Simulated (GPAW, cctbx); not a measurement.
## Bonding in HWI as X-rays see it

Aim: compute the bonding part of the density of HWI, find which reflections carry it, and see how it biases an ordinary refinement.

The start was made by putting kin elements into a known structure type; the compound need not exist, or be stable, in this form. All numbers below are calculated.

## Step 1: Find the equilibrium geometry

The density hangs on the geometry, so cell and atoms are relaxed first, with the symmetry held. The cutoff is set higher than for the density because stress converges slowly with plane waves.

Settings: GPAW 26.7.0, PBE, 670 eV, 4×4×2 k-points (along the axes of the calculation cell), Fermi–Dirac width 0.05 eV, BFGS to 0.03 eV/Å.

```text
cell
1.0
     3.834000000    0.000000000    0.000000000
    -1.917000000    3.320341398    0.000000000
     0.000000000    0.000000000   11.168000000
W I H
2 2 2
Direct
0.666666667 0.333333333 0.352500000
0.333333333 0.666666667 0.647500000
0.666666667 0.333333333 0.833400000
0.333333333 0.666666667 0.166600000
0.666666667 0.333333333 0.559100000
0.333333333 0.666666667 0.440900000
```

```console
$ OMP_NUM_THREADS=1 mpirun -n 4 gpaw python run.py > gpaw.log
```

```text
BFGS:    0      -24.534850        2.926690
BFGS:    1      -24.962117        2.827722
BFGS:    2      -26.387649        2.369803
BFGS:    3      -27.581532        1.915373
...
BFGS:   24      -29.306246        0.133165
BFGS:   25      -29.307622        0.054651
BFGS:   26      -29.307984        0.001936
cell  3.5057 3.5057 9.8990  90.00 90.00 120.00
volume 105.359 A^3, largest force 0.002 eV/A, largest stress 0.01 GPa
```

The cell moved far, while the k-mesh and basis were chosen for the start, so the final shape may be somewhat biased.

After 26 steps the volume has changed by -25.9 % and the energy by -4.773 eV; the largest stress left is 0.01 GPa. It took 2.7 min on 4 cores of Arm Neoverse V2 (shared host), peak memory 1.2 GiB.

Relaxed structure: P-3m1 (no. 164), a = 3.5057 Å, b = 3.5057 Å, c = 9.8990 Å, α = 90.00°, β = 90.00°, γ = 120.00°.

```
atom  mult.    x    y       z
  W1      2  2/3  1/3  0.3997
  I1      2  2/3  1/3  0.8206
  H1      2  2/3  1/3  0.5748
```

## Step 2: Density and charge transfer

X-rays see the whole electron density, so the PAW density is rebuilt with its core regions. Subtracting spherical free atoms from the same code cancels the cores and leaves the deformation density Δρ, the part due to bonding.

Settings: PBE, 550 eV, 6×6×2 k-points (along the axes of the calculation cell), Fermi–Dirac width 0.05 eV; primitive cell of 6 atoms.

```console
$ OMP_NUM_THREADS=1 mpirun -n 4 gpaw python run.py > gpaw.log
```

```text
|iter:   1|       0s |  -31.463820 | +0.01 |       |
|iter:   2|       1s |  -30.428887 | -1.74 | -1.16 |
|iter:   3|       1s |  -29.539862 | -1.30 | -1.27 |
...
|iter:   7|       3s |  -29.265256c| -5.14 | -2.94 |
|iter:   8|       4s |  -29.265259c| -6.17 | -3.58 |
|iter:   9|       5s |  -29.265261c| -7.43c| -4.15c|
```

```text
grid (40, 40, 108)  electrons 256.000  moved by bonding 0.903 e
deformation density beyond 0.5 A of the nuclei: max 0.163, min -0.134 e/A^3
atom        x       y       z   Voronoi charge  moment
W 1    0.6667  0.3333  0.3997      0.246       0.00
W 2    0.3333  0.6667  0.6003      0.246       0.00
I 3    0.6667  0.3333  0.8206      0.004       0.00
I 4    0.3333  0.6667  0.1794      0.004       0.00
H 5    0.6667  0.3333  0.5748     -0.250       0.00
H 6    0.3333  0.6667  0.4252     -0.250       0.00
mean inner potential of superposed free atoms 21.666 V
total magnetic moment 0.000 muB
```

Deformation density in a plane through the shortest contact of the W atom at the origin, in 0.01 e/Å³ (clipped at ±99); x from -1.6 to 3.3 Å, y from 2.4 down to -2.4 Å:

```text
 -6  -4  -1  -1  -1   .   .  11   0 -10 -12   .  11   2  -6  -2
 -5  -7  -3  -2  -1   .   .  19   1 -12   .   .   .   2  -8  -4
 -4  -2   0  -1  -1   6   .  11   2  -2  -1   .  -1  -2  -5  -1
  3   4   2  -2  -4   0   6   8   7   4   2  -5  -8  -5   0   3
  4   3  -1  -6  -8  -3   3   5   7   8   5  -1  -4  -1   2   4
  0  -2  -6   1  -4   .  -1  -3   5  13   .   4  -1  -1  -1  -3
 -1  -5  -7   4   .   .   . -10   5   .   .   .  -1  -2  -3  -8
  0  -3  -6   6   8   . -13  -8   3  12   .   4  -1  -1  -1  -4
  0  -1  -3  -3   2  -4 -10  -6   1   4   4   2   0   0   1   0
  0   0  -1  -2  -2  -3  -3  -2   0   1   2   1   1   1   1   0
 -1   0   0   0   1   0   0   0   0   0   1   1   1   1   0   0
 -1   0   0   1   1   1   1   0   0   0   1   1   1   1   0  -1
 -1   0   0   1   1   1   1   0   0   0   0   1   1   0   0   0
```

Atoms in or within 0.15 Å of the plane: W (0.0, 0.0), W (2.0, 2.0), H (1.7, 0.0), H (0.2, 2.0) Å. Dots mark points within about 0.45 Å of a nucleus; large values next to them are atomic features.

H gains most (-0.25 e) and W loses most (+0.25 e), which isn't the order of electronegativity: valence and coordination count too, and Voronoi cells cut space at the midplane whatever the atoms' sizes. Such charges fall far short of formal ones, since overlapping free atoms already put density on their neighbours. Along the shortest contact from the W atom at the map's origin, W–H at 1.73 Å, Δρ is -0.04 e/Å³ at the midpoint; the highest value on the line, +0.16, lies at the edge of the range, 0.5 Å from H, and is an atomic rather than a bond feature: density leaves the middle of this contact. At the midpoints of other shortest contacts it is -0.03 (I–H, 2.43 Å), +0.08 (H–H, 2.51 Å), +0.08 (W–W, 2.84 Å) and +0.03 (W–I, 2.98 Å) e/Å³. Point values carry grid noise of about 0.01 e/Å³. The run needed 9 iterations, 9.3 s.

## Step 3: Structure factors

The Fourier components of Δρ, added to those of the free atoms, give the static X-ray structure factors; the Mott–Bethe relation turns them into the Fourier components V of the potential that fast electrons feel.

```text
static structure factors of the conventional cell: F in electrons, V (Mott-Bethe) in volts
   h  k  l      d  |F| table  |F| free   |F| DFT   change   |V| free  |V| DFT  change %
   0  0  1  9.8990    74.702    74.655    74.846    0.191     4.984    4.169    -16.4
   0  0  2  4.9495    18.353    18.481    18.202   -0.279     2.187    2.484     13.6
   0  0  3  3.2997    47.285    47.315    47.750    0.435     4.468    4.262     -4.6
   1  0  0  3.0360   110.416   110.285   110.362    0.077     7.103    7.073     -0.4
   1  0  1  2.9026    29.956    29.814    29.711   -0.103     0.018    0.020        -
   1  0 -1  2.9026    37.473    37.304    37.529    0.225     3.209    3.126     -2.6
   1  0  2  2.5879   153.101   153.111   152.933   -0.178     8.299    8.351      0.6
   1  0 -2  2.5879   167.950   168.186   167.810   -0.376     9.889    9.999      1.1
   0  0  4  2.4747   118.955   118.776   118.440   -0.336     6.342    6.432      1.4
   1  0  3  2.2342   136.514   136.629   136.433   -0.197     7.261    7.304      0.6
   1  0 -3  2.2342    95.217    95.259    94.745   -0.514     3.922    4.034      2.8
   0  0  5  1.9798   180.656   180.283   180.212   -0.071     9.137    9.149      0.1
   1  0  4  1.9182    63.099    62.926    63.142    0.216     4.060    4.026     -0.9
   1  0 -4  1.9182    47.684    47.594    47.268   -0.327     1.071    1.124      4.9
```

The largest X-ray change is -0.51 e on 1 0 -3, 0.5 % of |F|. For electrons V goes as (Z − F)/g², so a change of F counts against Z − F, which is small at low angle and wherever the atoms' terms cancel: |V| of 001 moves by -16.4 % (4.98 to 4.17 V) against +0.3 % in |F|. The last three rows still change by up to 0.33 e; the table stops while the angles are still low. The tabulated Hartree–Fock atoms differ from the free DFT atoms by up to 0.37 e, so the choice of reference atom matters too.

## Step 4: Which functional?

The same geometry is run with other functionals, to see whether the bonding signal is larger than the spread between approximations. Free atoms are LDA for LDA and PBE otherwise; meta-GGAs and hybrids keep PBE cores. Any other changed setting is in the row's label.

```
 run  ΔF 1 0 -3 (e)  ΔF 003 (e)  ΔF 1 0 -2 (e)  q(H) (e)  moved (e)   time
 PBE         -0.514      +0.435         -0.376    -0.250      0.903  9.3 s
 LDA         -0.504      +0.414         -0.389    -0.245      0.870  8.9 s
SCAN         -0.524      +0.475         -0.363    -0.252      0.968   20 s
```

At the base's settings ΔF(1 0 -3) spans -0.524 to -0.504 e, a spread of 4 % of the PBE value; over the three listed reflections the spread is at most 14 %, so sign and size hold across the functionals. Times are from shared hosts.

## Step 5: What a spherical-atom refinement makes of it

Routine crystallography fits spherical atoms. To see the bias, intensities are simulated from tabulated atoms plus the DFT change ΔF, so that bonding alone can misfit (4872 reflections of the full sphere, merged to the counts below, to 0.45 Å, 1.5 % proportional noise plus counting noise, assumed isotropic U as listed, Δρ smeared by the mean U) and refined with cctbx over different ranges.

| range | data | R1 | GooF | U W1 (true 0.0055) | U I1 (true 0.0063) | U H1 (true 0.0238) | largest shift (Å) | Δρ max, min (e/Å³) |
| --- | --- | --- | --- | --- | --- | --- | --- | --- |
| all data | 530 | 0.0039 | 0.97 | 0.0055 | 0.0063 | 0.0037 | 0.0518 | 0.77, -0.43 |
| low resolution, d > 0.84 | 99 | 0.0033 | 1.00 | 0.0055 | 0.0063 | 0.0018 | 0.0598 | 0.30, -0.21 |
| high order, d < 0.75 | 396 | 0.0043 | 0.96 | 0.0055 | 0.0063 | 0.0038 | 0.0360 | 0.47, -0.49 |
| occupancies free, d > 0.7 | 158 | 0.0032 | 0.99 | 0.0055 | 0.0063 | 0.0046 | 0.0436 | 0.40, -0.32 |

With all data GooF is 0.97, so at this noise the bonding hardly shows; the top residual peak lies 2.13 Å from I and 2.13 Å from I. No U is off by more than 3 s.u. at low resolution. With W1 held at 1 and the scale free, the other occupancies refine to I1 1.001(0.001) and H1 1.052(0.105), within three s.u. of full.

## Step 6: Answer

Bonding moves 0.90 e in the primitive cell of HWI and changes the structure factors of the conventional cell in the table above by at most 0.51 e (1 0 -3, 0.5 %), and among reflections above 2 % of the strongest by up to 1.5 % (002). The shortest bond, W–H, has Δρ = -0.04 e/Å³ at its midpoint, a depletion. At the base's settings ΔF(1 0 -3) spans -0.524 to -0.504 e, a spread of 4 % of the PBE value; over the three listed reflections the spread is at most 14 %, so sign and size hold across the functionals. With all data GooF is 0.97, so at this noise the bonding hardly shows. Limits: static density, frozen cores, no spin–orbit coupling.

[Outputs are excerpts: Python notices, other lines and further rows are left out; steps that failed or that the build refused (PBEsol, TPSS) are not shown.]

[Logs are printed without paths, hosts, clocks, repeated set-up lines and the standing remarks that a program may print on its own settings, such as how far it seeks lower states.]
